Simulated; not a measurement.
In doubt: masses and optical values from hybrid runs of this build are listed as unsure (in some of the runs), which bears on the screening that GW takes from such a start.

Consider Ga2S3 (alpha (ferroelectric) quintuple layer).

The cell holds 5 atoms: 3 S and 2 Ga. Its edges and angles: a = 3.646 Å, b = 3.646 Å, c = 35.100 Å, α = 90.0°, β = 90.0°, γ = 120.0°. Vacuum lies along c.

```xyz
5
Lattice="3.6458 0.0000 0.0000 -1.8229 3.1574 0.0000 0.0000 0.0000 35.1000" Properties=species:S:1:pos:R:3
S     0.0000    0.0000   20.5257
Ga    0.0000    2.1049   19.4741
S     0.0000    2.1049   17.2575
Ga    1.8229    1.0525   15.7111
S     0.0000    0.0000   14.5743
```

The structure was relaxed with PBE. The runs that relaxed it are not among those shown.

Gaps computed with an electronic-structure code without a self-energy: HSE06 2.60 eV, r2SCAN 2.11 eV and PBE0 3.28 eV.

Estimate the G0W0@HSE06 gap with 6×6×1 mesh, 223 empty bands, screening to 39 eV, PAW set soft_1 files.

About 3.47 eV: on its mesh the run moves the gap from 2.60 eV by +0.87 eV. Among the scalar-relativistic levels given, PBE0 is nearest (−0.19 eV). Bands and cutoff are finite, so the gap is not at the basis limit. The miss can reach some tenths of an eV and take either sign; the mesh is an error of its own. Mesh or cutoff lie under what a gap needs, so these runs test behaviour and cost; their gaps are not to be quoted. The mesh in the plane is coarse for a sheet; gap and any exciton binding can still move on denser ones. The many-body steps are scalar-relativistic: spin-orbit coupling is not in them.

Wall times in the study that this comes from, which may hold more runs than are used here (Ga2S3, 5 atoms), all on 4 threads of Arm Neoverse V2, shared host:

| run | level | k-mesh | cutoff | empty bands | screening cutoff | frequencies | wall time |
| --- | --- | --- | --- | --- | --- | --- | --- |
| SCF and bands | HSE06 | 6×6×1 | 420 eV | – | – | – | 1.8 min |
| SCF and bands | r2SCAN | 9×9×1 | 500 eV | – | – | – | 12 s |
| G0W0 | HSE06 | 6×6×1 | 420 eV | 223 | 39 eV | contour deformation | 5.5 min |
| SCF and bands | PBE0 | 6×6×1 | 420 eV | – | – | – | 1.7 min |

[Paths, hosts, dates, memory and timing lines, banners, echoed tables and standing remarks are left out of the program output.]

[Logs are printed without paths, hosts, clocks, repeated set-up lines and the standing remarks that a program may print on its own settings, such as how far it seeks lower states.]

[Runs of the session that timed out or met a known fault of the program may be left out.]

[Cells called generated may have been cut or substituted from an entry of the Crystallography Open Database or the Materials Project.]

[Hosts, paths, dates, database ids (printed as entryN), source tags and the programs' standing remarks are cut or masked in the printed files.]
